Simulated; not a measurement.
## InSe (R3m): the gap up the ladder of methods

What gap does each level of theory give for InSe (R3m), and in what time?

Calculated with an electronic-structure code; density functionals, hybrids and G0W0, plane waves, PAW.

### 1. The starting structure

Symmetry: R3m, No. 160, trigonal system. Conventional cell: a = 4.000 Å, b = 4.000 Å, c = 24.950 Å, α = 90.00°, β = 90.00°, γ = 120.00°. Nearest to In lie 3 Se at 2.64 Å and 1 In at 2.80 Å. In has 3 Se at 2.64 Å and 1 In at 2.80 Å nearest. Se has 3 In at 2.64 Å nearest. Nearest to Se lie 3 In at 2.64 Å. Farther neighbours and most contacts between anions are not listed.

The cell and positions come from the Crystallography Open Database and are kept as given unless a step says otherwise. The default PAW set here is soft_2. Its files were made with PBE.

### 2. LDA on the 6×6×6 mesh

This step: DFT, LDA, plane waves, PAW.

input.yaml reads:

```yaml
crystal:
  lattice:
    - [2.0, 1.1547005384, 8.3166666667]
    - [-2.0, 1.1547005384, 8.3166666667]
    - [0.0, -2.3094010768, 8.3166666667]
  atoms:
    - { symbol: In, position: [0.0, 0.0, 0.0] }
    - { symbol: In, position: [0.1122, 0.1122, 0.1122] }
    - { symbol: Se, position: [0.6155, 0.6155, 0.6155] }
    - { symbol: Se, position: [0.83, 0.83, 0.83] }
kpoints:
  mp_grid: { grid: [6, 6, 6] }
  band_path:
    path:
      - [0.0, 0.0, 0.0]
      - [-0.5, -0.5, -0.5]
      - [-0.5, -0.17951802, -0.82048198]
      - [-0.17951802, 0.17951802, -0.5]
      - [0.0, 0.0, -0.5]
      - [0.0, 0.33975901, -0.33975901]
      - [-0.33975901, 0.0, -0.66024099]
      - [-0.5, 0.0, -0.5]
    npoints: 1
hamiltonian:
  xc: lda
scf:
  occupations: { method: fixed }
  n_extra_bands: 5
output:
  eigenvalues: true
  forces: true
  stress: true
  write_density: true
  write_potential: true
  elf: true
  volumetric_format: npy
```

Run with:

```
$ dft run input.yaml --threads 3 --pin off --max-ram 92160MiB --backend cuda --events-out ev --progress --plain --runs-dir out --devices 1 --max-vram 13GiB
```

Numbers of over 12 decimals in the logs are rounded to 6 here.

Log:

```text
basis.fft_grid_basis auto: the FFT boxes are laid along the combinations [[1, -1, 0], [0, 1, 0], [0, -1, 1]] of the cell's own vectors, 4.000, 8.631 and 4.000 Å long. The dense box has 27×60×27 points. Along the cell's own vectors, as sized, it would have 60×60×60, 4.94 times as many. Of the 6 symmetry operations that the crystal satisfies within crystal.symmetry.tolerance (time reversal apart; of a slab, those that  [...]
scf.n_extra_bands = 5 over 29 filled bands (N_el = 58.0): the run solves 34 bands
GPUs: using 1 of 1 available (devices: 1).
Engine: dft, x86_64-unknown-linux-gnu
Pseudopotentials: kind: paw
Pseudopotential: In, paw, valence charge 13, recommended cutoff 420 eV (normal), In.paw
Pseudopotential: Se, paw, valence charge 16, recommended cutoff 420 eV (normal), Se.paw
Functional definition: SPW92
  exchange = slater_x
  correlation = pw_c
device memory: the entry about to start is reckoned to put 1.8 GiB on a device that reports 48.9 GiB free (of which the cap on the GPU budget leaves the run 13.0 GiB)
GPU FFT provider: cuFFT
GPU libraries: cuBLAS 13.8.2, cuFFT 12.4.0, cuSOLVER 12.3.4
Crystal: 4 atoms, lattice volume = 115.239 Å³
Basis set: ecut = 420 eV, 2283 PW (Γ), FFT grids on a1−a2, a2, −a2+a3
Bands: 34, of which v1, the nominal top of the filled ones, is band 29 counted from 1 (28 counted from 0)
Symmetry: 6 space group operations
Space group: R3m (ITA 160), of the structure as read, at distance tolerance 4.9e-5 Å
k-points: 32 of 216 (time reversal used)
Non-local potential: In, projectors of the file, l = 0: 2, l = 1: 2, l = 2: 2, l = 3: 2
Non-local potential: Se, projectors of the file, l = 0: 2, l = 1: 2, l = 2: 3, l = 3: 1
PAW form: soft (Blöchl's): semilocal exchange-correlation on the pseudo side does not see the compensation charge
PAW frozen core: In, regenerated for the run's functional, and the local potential with it (the file was generated under x = pbe(κ = 0.804, μ = 0.219515), c = pbe(β = 0.066725))
PAW frozen core: Se, regenerated for the run's functional, and the local potential with it (the file was generated under x = pbe(κ = 0.804, μ = 0.219515), c = pbe(β = 0.066725))
PAW one-centre angular grid: In, 590 points (default); XC on 64 Gauss nodes
PAW one-centre angular grid: Se, 590 points (default); XC on 64 Gauss nodes
Initial density: superposition of atomic densities (neutral atoms: chi_scale 0, normalization atom), corrected by the library's trained network
Initial wavefunctions: pseudopotential atomic-orbital guess
GPU buffer pool allocated for 43740 grid points (all kernels)
GPU transforms: local potential and band sums: pruned to the plane-wave sphere, on 27×60×27
Functional: x = slater, c = lda
SCF iter   1: F=—  HF=-21682.741777 eV  |F-HF|=—  |Δ(HF+E_count)|=         —  Δρ=6.77e-3  dr2=5.60e-2  ethr=1.77e-3  ⟨swp⟩=5.0  Hψ=4024  notcnv=0  defer=96
preconditioner: auto → Resta (q_TF=auto, 2.433 Å⁻¹)  ε∞=3.5  [insulator: Δε(μ)=0.160 eV  Ē_g=13.375 eV  n_scr=30 (ndim 8)  ℏωp=21.3 eV  f_vac=0.077  ε∞_Penn≈3.5]
SCF iter   2: F=—  HF=-21682.728069 eV  |F-HF|=—  |Δ(HF+E_count)|=   1.37e-2  Δρ=2.84e-3  dr2=5.17e-3  ethr=9.66e-5  ⟨swp⟩=3.0  Hψ=2016  notcnv=0  defer=96
SCF iter   3: F=—  HF=-21682.727037 eV  |F-HF|=—  |Δ(HF+E_count)|=   1.03e-3  Δρ=9.27e-4  dr2=7.93e-4  ethr=8.92e-6  ⟨swp⟩=2.0  Hψ=1728  notcnv=0  defer=96
SCF iter   4: F=—  HF=-21682.727005 eV  |F-HF|=—  |Δ(HF+E_count)|=   3.16e-5  Δρ=2.51e-4  dr2=6.82e-5  ethr=1.37e-6  ⟨swp⟩=2.0  Hψ=1273  notcnv=0  defer=96
SCF iter   5: F=—  HF=-21682.726991 eV  |F-HF|=—  |Δ(HF+E_count)|=   1.43e-5  Δρ=4.91e-5  dr2=2.96e-6  ethr=1.18e-7  ⟨swp⟩=2.1  Hψ=1321  notcnv=0  defer=37
SCF iter   6: F=—  HF=-21682.726992 eV  |F-HF|=—  |Δ(HF+E_count)|=   1.11e-6  Δρ=9.59e-6  dr2=1.53e-7  ethr=5.10e-9  ⟨swp⟩=2.1  Hψ=1306  notcnv=0  defer=36
SCF iter   7: F=-21682.726992 eV  HF=-21682.726992 eV  |F-HF|=2.12e-9  |Δ(HF+E_count)|=   4.54e-8  Δρ=2.87e-6  dr2=1.26e-8  ethr=1.72e-10  ⟨swp⟩=13.7  Hψ=8108  notcnv=0
SCF 1 converged in 7 iterations: F = -21682.726992 eV  dr2 = 1.26e-8
[...]
device memory: the entry about to start is reckoned to put 1.6 GiB on a device that reports 47.5 GiB free (of which the cap on the GPU budget leaves the run 13.0 GiB)
NSCF: frozen V_eff on 8 k-points
SCF converged after 7 iterations
Free energy (F): -21682.726992 eV
Harris-Foulkes:  -21682.726992 eV  (|F-HF|=2.12e-9)
Internal energy: -21682.726992 eV  (E = F + TS)
E sigma→0 (E₀):  -21682.726992 eV
Fermi energy:    7.187946 eV
--- Per-component energies (eV) ---
  E_band       = -924.259148
  E_kinetic    = 725.271108
  E_local      = -7863.006839  (includes V_loc(G=0)·N_el)
  E_nonlocal   = -437.770195
  E_hartree    = 3614.992674
  E_xc         = -633.568939
  E_vxc        = -398.318862  (∫ρ·V_xc dr)
  E_paw        = -11685.210114  (= ΣΔE_a)
  E_vpaw       = -180.423643  (= ΣTr[D̂ρ^β])
  E_aug_tail   = -0.001182  (compensation charges beyond the density's cutoff)
  E_ewald      = -5408.437302
  E_core_change = 5.003797  (= ΣΔE_core)
  E_smearing   = -0.000000  (= −TS)
  E_closure    = -0.000000  (closes the sum)
  Σ components = -21682.726992   (vs F -21682.726992, Δ=0.00e0)
--- Forces (eV/Å), atoms counted from 1 ---
  atom   1  In     0.00000000     0.00000000     0.09754413
  atom   2  In     0.00000000     0.00000000    -0.09651049
  atom   3  Se     0.00000000     0.00000000     0.13436687
  atom   4  Se    -0.00000000    -0.00000000    -0.13538619
  max |Σ_I F_I| component: 1.43e-5 eV/Å
--- Stress (GPa, compression-positive) ---
       -1.129324      -0.000000      -0.000000
       -0.000000      -1.129324       0.000000
       -0.000000      -0.000000      -2.003677
  P = ⅓ Tr σ = -1.4208 GPa (-14.208 kbar)
--- Band table (eV; the first three rows and the last of 32) ---
  k-point 0: bands = [... 25 lower, 5.8351, 5.8351, 5.9684, 5.9684, 8.8138, 9.0905, 11.4484, 11.4484, ... 1 higher]
  k-point 1: bands = [... 25 lower, 5.3484, 5.5051, 5.6900, 6.0684, 9.1866, 9.7670, 10.7602, 11.5807, ... 1 higher]
  k-point 2: bands = [... 25 lower, 4.9942, 5.0690, 5.1767, 5.9091, 8.5442, 9.0764, 10.7983, 11.3136, ... 1 higher]
  k-point 31: bands = [... 25 lower, 5.7645, 6.0475, 6.0475, 7.1879, 7.3634, 9.1792, 11.3485, 11.3485, ... 1 higher]
```

The job ended after 8.3 s (1 × NVIDIA H100 80GB HBM3 (shared by 6 runs) with 3 threads of AMD EPYC 7R13 (Zen 3), shared host; peak memory 0.99 GiB; 5.8 s of CPU time).

Reading the cycles: dr2 is the Hartree energy of the density residual (eV), the measure of convergence; HF is the Harris–Foulkes estimate of the energy, which meets the free energy F at convergence.

Numbers from this step:

* pressure: -1.421 GPa
* gap: 0.1755 eV
* valence top at: T
* conduction bottom at: T
* least direct gap: 0.1755 eV

Over mesh and listed points the gap is 0.175 eV, direct, at k = (-0.500, -0.500, -0.500).

### 3. r2SCAN on the 6×6×6 mesh

Levels along a band path and on the mesh show where this functional puts the band edges.

This step: DFT, r2SCAN, plane waves, PAW.

input.yaml, the sections that differ from step 2:

```yaml
kpoints:
  mp_grid: { grid: [6, 6, 6] }
  band_path:
    path:
      - [[0.0, 0.0, 0.0], [-0.5, -0.5, -0.5], [-0.5, -0.17951802, -0.82048198]]
      - [[-0.17951802, 0.17951802, -0.5], [0.0, 0.0, -0.5], [0.0, 0.0, 0.0], [0.0, 0.33975901, -0.33975901]]
      - [[-0.33975901, 0.0, -0.66024099], [-0.5, 0.0, -0.5], [0.0, 0.0, 0.0]]
    npoints: 10
hamiltonian:
  xc: r2scan
scf:
  occupations: { method: fermi_dirac, width: 0.02 }
  n_extra_bands: 5
# crystal, output: as in step 2
```

Log:

```text
[...]
GPUs: using 1 of 1 available (devices: 1).
[...]
GPU FFT provider: cuFFT
GPU libraries: cuBLAS 13.8.2, cuFFT 12.4.0, cuSOLVER 12.3.4
Crystal: 4 atoms, lattice volume = 115.239 Å³
Basis set: ecut = 500 eV, 2947 PW (Γ), FFT grids on a1−a2, a2, −a2+a3, exchange–correlation on 120×256×120 points (64 copies of the dense FFT grid, shifted against one another)
Bands: 34, of which v1, the nominal top of the filled ones, is band 29 counted from 1 (28 counted from 0)
Symmetry: 6 space group operations
[...]
k-points: 32 of 216 (time reversal used)
[...]
GPU buffer pool allocated for 57600 grid points (all kernels)
[...]
SCF iter   1: F=—  HF=-22182.562397 eV  |F-HF|=—  |Δ(HF+E_count)|=         —  Δρ=5.93e-3  dr2=3.17e-2  dr2_τ=1.59e-2  ethr=1.77e-3  ⟨swp⟩=7.2  Hψ=4938  notcnv=0
[...]
E sigma→0 (E₀):  -22182.576767 eV
Fermi energy:    7.696299 eV
[...]
--- Forces (eV/Å), atoms counted from 1 ---
  atom   1  In     0.00000000     0.00000000     0.08785700
  atom   2  In     0.00000000     0.00000000    -0.08420483
  atom   3  Se     0.00000000     0.00000000     0.07421249
  atom   4  Se    -0.00000000    -0.00000000    -0.07787101
  max |Σ_I F_I| component: 6.35e-6 eV/Å
--- Stress (GPa, compression-positive) ---
        1.464270       0.000000       0.000000
        0.000000       1.464270      -0.000000
        0.000000       0.000000       0.849142
  P = ⅓ Tr σ = 1.2592 GPa (12.592 kbar)
--- Band table (eV; the first three rows and the last of 32) ---
  k-point 0: bands = [... 25 lower, 5.8523, 5.8523, 5.9848, 5.9848, 9.3933, 9.8465, 11.9686, 11.9686, ... 1 higher]
  k-point 1: bands = [... 25 lower, 5.3801, 5.5220, 5.7045, 6.1544, 9.7617, 10.3717, 11.3957, 12.1916, ... 1 higher]
  k-point 2: bands = [... 25 lower, 5.0041, 5.1204, 5.1848, 5.9847, 9.0506, 9.6476, 11.3937, 11.9138, ... 1 higher]
  k-point 31: bands = [... 25 lower, 5.7809, 6.0642, 6.0642, 7.2879, 8.1047, 9.8974, 11.8717, 11.8717, ... 1 higher]
[key lines of the parts left out:]
SCF converged after 7 iterations
Free energy (F): -22182.576767 eV
```

Elapsed: 5.9 s, on 1 × NVIDIA H100 80GB HBM3 (shared by 6 runs) with 3 threads; peak memory 1.1 GiB.

Numbers from this step:

| Property | Result |
| --- | --- |
| pressure | 1.259 GPa |
| filled bands | 29 |
| gap | 0.8167 eV |
| valence top at | T |
| conduction bottom at | T |
| least direct gap | 0.8167 eV |

Over mesh and path the gap is 0.817 eV, direct, at k = (-0.500, -0.500, -0.500). r2SCAN against LDA: 0.817 − 0.175 = +0.642 eV. The runs also differ in plane-wave cutoff (420 eV and 500 eV) and occupations, so how much of this comes from the functional alone is not known.

### 4. r2SCAN+SOC on the 6×6×6 mesh

This run has two-component orbitals with spin-orbit coupling.

This step: DFT, r2SCAN with spin-orbit coupling, plane waves, PAW.

input.yaml, the sections that differ from step 3:

```yaml
kpoints:
  mp_grid: { grid: [6, 6, 6] }
  band_path:
    path:
      - [0.0, 0.0, 0.0]
      - [-0.5, -0.5, -0.5]
      - [-0.5, -0.17951802, -0.82048198]
      - [-0.17951802, 0.17951802, -0.5]
      - [0.0, 0.0, -0.5]
      - [0.0, 0.33975901, -0.33975901]
      - [-0.33975901, 0.0, -0.66024099]
      - [-0.5, 0.0, -0.5]
    npoints: 1
scf:
  occupations: { method: fermi_dirac, width: 0.02 }
  n_extra_bands: 10
magnetization:
  noncollinear: true
  spin_orbit: true
output:
  eigenvalues: true
  forces: true
  stress: true
# crystal, hamiltonian: as in step 3
```

Log:

```text
[...]
GPUs: using 1 of 1 available (devices: 1).
[...]
non-collinear run that drives no moment, with spin-orbit: no starting moment large enough to seed its density (crystal.atoms[].spin), no starting occupations that ask for one, no magnetisation constraint and no magnetic field, so the semilocal B_xc is pinned to zero
[...]
k-point 0: bands = [... 54 lower, 5.9864, 5.9864, 6.1234, 6.1234, 9.3922, 9.3922, 9.8327, 9.8327, ... 6 higher]
  k-point 1: bands = [... 54 lower, 5.7161, 5.7238, 6.1723, 6.1778, 9.7568, 9.7632, 10.3505, 10.3606, ... 6 higher]
  k-point 2: bands = [... 54 lower, 5.2388, 5.2423, 5.9851, 5.9999, 9.0380, 9.0553, 9.6374, 9.6578, ... 6 higher]
  k-point 31: bands = [... 54 lower, 6.2020, 6.2020, 7.3119, 7.3119, 8.1073, 8.1073, 9.8857, 9.8857, ... 6 higher]
[key lines of the parts left out:]
SCF converged after 10 iterations
Magnetization: |M| = 0.0000 μB,  M = (+0.0000, +0.0000, +0.0000) μB
Free energy (F): -22156.768093 eV
Fermi energy:    7.709585 eV
P = ⅓ Tr σ = 1.2197 GPa (12.197 kbar)
```

The job ended after 8.8 s (1 × NVIDIA H100 80GB HBM3 (shared by 6 runs) with 3 threads; peak memory 1.2 GiB).

Numbers from this step:

```yaml
pressure: 1.220 GPa
gap: 0.7954 eV
valence_top_at: T
conduction_bottom_at: T
least_direct_gap: 0.7954 eV
```

Over mesh and listed points the gap is 0.795 eV, direct, at k = (-0.500, -0.500, -0.500). r2SCAN+SOC against r2SCAN: 0.795 − 0.817 = −0.022 eV, with the same mesh, set of files (read in its fully relativistic form for the spin-orbit run) and cutoff, and both edges at the same k points. The spin-orbit run sees mesh and listed points alone, so its gap is an upper bound: the coupling can move an edge off these points, the more so as this crystal has no centre of inversion, and the change over the zone, its sign included where it is small, is not known.

### 5. HSE06 on the 4×4×4 mesh

HSE06 mixes in a quarter of exact exchange at short range.

This step: DFT, HSE06, plane waves, PAW.

input.yaml: that of step 4 with these lines changed.

```diff
@@ -11,3 +11,3 @@
 kpoints:
-  mp_grid: { grid: [6, 6, 6] }
+  mp_grid: { grid: [4, 4, 4] }
   band_path:
@@ -24,12 +24,7 @@
 hamiltonian:
-  xc: r2scan
+  xc: hse06
 scf:
-  occupations: { method: fermi_dirac, width: 0.02 }
-  n_extra_bands: 10
-magnetization:
-  noncollinear: true
-  spin_orbit: true
+  occupations: { method: fixed }
+  n_extra_bands: 5
 output:
   eigenvalues: true
-  forces: true
-  stress: true
```

Log:

```text
[...]
GPUs: using 1 of 1 available (devices: 1).
[...]
davidson cushion auto → on  (no smearing: the cushion is to keep the highest requested band from converging to the state above it; pin scf.eigensolver.cushion to override)
[...]
GPU FFT provider: cuFFT
GPU libraries: cuBLAS 13.8.2, cuFFT 12.4.0, cuSOLVER 12.3.4
Crystal: 4 atoms, lattice volume = 115.239 Å³
Basis set: ecut = 420 eV, 2283 PW (Γ), FFT grids on a1−a3, a2−a3, a3
[...]
Fermi energy:    7.110872 eV
[...]
--- Band table (eV; the first three rows and the last of 13) ---
  k-point 0: bands = [... 25 lower, 5.5915, 5.5915, 5.7322, 5.7322, 9.6143, 9.9575, 12.2841, 12.2841, ... 1 higher]
  k-point 1: bands = [... 25 lower, 4.8948, 4.9458, 5.1510, 5.9652, 9.7572, 10.0498, 11.8735, 12.1754, ... 1 higher]
  k-point 2: bands = [... 25 lower, 4.4247, 4.4540, 4.6320, 5.2777, 8.8218, 9.8311, 11.4823, 11.8395, ... 1 higher]
  k-point 12: bands = [... 25 lower, 5.5162, 5.8157, 5.8157, 7.1109, 8.2397, 10.0496, 12.1769, 12.1769, ... 1 higher]
[key lines of the parts left out:]
Free energy (F): -22146.846251 eV
```

Elapsed: 27 s, on 1 × NVIDIA H100 80GB HBM3 (shared by 6 runs) with 3 threads; peak memory 1.6 GiB; 40 s of CPU time.

This step gave:

```
gap                     : 1.129 eV
valence top at          : T
conduction bottom at    : T
least direct gap        : 1.129 eV
exact-exchange fraction : 0.25
```

Over mesh and listed points the gap is 1.129 eV, direct, at k = (-0.500, -0.500, -0.500). HSE06 against LDA: 1.129 − 0.175 = +0.954 eV. The runs also differ in mesh (6×6×6 and 4×4×4), so how much of this comes from the functional alone is not known.

### 6. PBE0 on the 4×4×4 mesh

PBE0 mixes in a quarter of exact exchange at all distances.

This step: DFT, PBE0, plane waves, PAW.

input.yaml: that of step 5 with these lines changed.

```diff
@@ -24,3 +24,3 @@
 hamiltonian:
-  xc: hse06
+  xc: pbe0
 scf:
```

Log:

```text
[...]
GPUs: using 1 of 1 available (devices: 1).
[...]
GPU FFT provider: cuFFT
GPU libraries: cuBLAS 13.8.2, cuFFT 12.4.0, cuSOLVER 12.3.4
Crystal: 4 atoms, lattice volume = 115.239 Å³
Basis set: ecut = 420 eV, 2283 PW (Γ), FFT grids on a1−a3, a2−a3, a3
Bands: 34, of which v1, the nominal top of the filled ones, is band 29 counted from 1 (28 counted from 0)
Symmetry: 6 space group operations
[...]
k-points: 13 of 64 (time reversal used)
[...]
Fermi energy:    6.796112 eV
[...]
--- Band table (eV; the first three rows and the last of 13) ---
  k-point 0: bands = [... 25 lower, 5.2294, 5.2294, 5.3711, 5.3711, 9.9525, 10.2839, 12.6464, 12.6464, ... 1 higher]
  k-point 1: bands = [... 25 lower, 4.5237, 4.5759, 4.7845, 5.6092, 10.0814, 10.3923, 12.2211, 12.5341, ... 1 higher]
  k-point 2: bands = [... 25 lower, 4.0389, 4.0761, 4.2558, 4.9144, 9.1335, 10.1761, 11.8310, 12.1914, ... 1 higher]
  k-point 12: bands = [... 25 lower, 5.1519, 5.4576, 5.4576, 6.7961, 8.5165, 10.3839, 12.5346, 12.5346, ... 1 higher]
[key lines of the parts left out:]
Free energy (F): -22145.312371 eV
```

Run time: 25 s. Hardware: 1 × NVIDIA H100 80GB HBM3 (shared by 6 runs) with 3 threads; peak memory 1.6 GiB; 45 s of CPU time.

This step gave:

| Quantity | Value |
| --- | --- |
| gap | 1.720 eV |
| valence top at | T |
| conduction bottom at | T |
| least direct gap | 1.720 eV |
| exact-exchange fraction | 0.25 |

Over mesh and listed points the gap is 1.720 eV, direct, at k = (-0.500, -0.500, -0.500). PBE0 against HSE06: 1.720 − 1.129 = +0.591 eV, with the same mesh, files and cutoff, and both edges at the same k points.

(Part 1 of 2 ends here.)

[Paths, hosts, dates, memory and timing lines, banners, echoed tables and standing remarks are left out of the program output.]

[Logs are printed without paths, hosts, clocks, repeated set-up lines and the standing remarks that a program may print on its own settings, such as how far it seeks lower states.]

[Runs of the session that timed out or met a known fault of the program may be left out.]

[Cells called generated may have been cut or substituted from an entry of the Crystallography Open Database or the Materials Project.]

[Hosts, paths, dates, database ids (printed as entryN), source tags and the programs' standing remarks are cut or masked in the printed files.]

[Where an RPA ε∞ is given, it is that of the G0W0 mesh and is not shown converged in it. Names of k-points follow the symmetry that the program found, which can be lower than the space group named. Band edges on a path are those of the sampled points; other points can move an edge, and change direct to indirect where valleys lie close.]

[Hybrid gaps are those of their k-mesh and are not shown converged in it.]
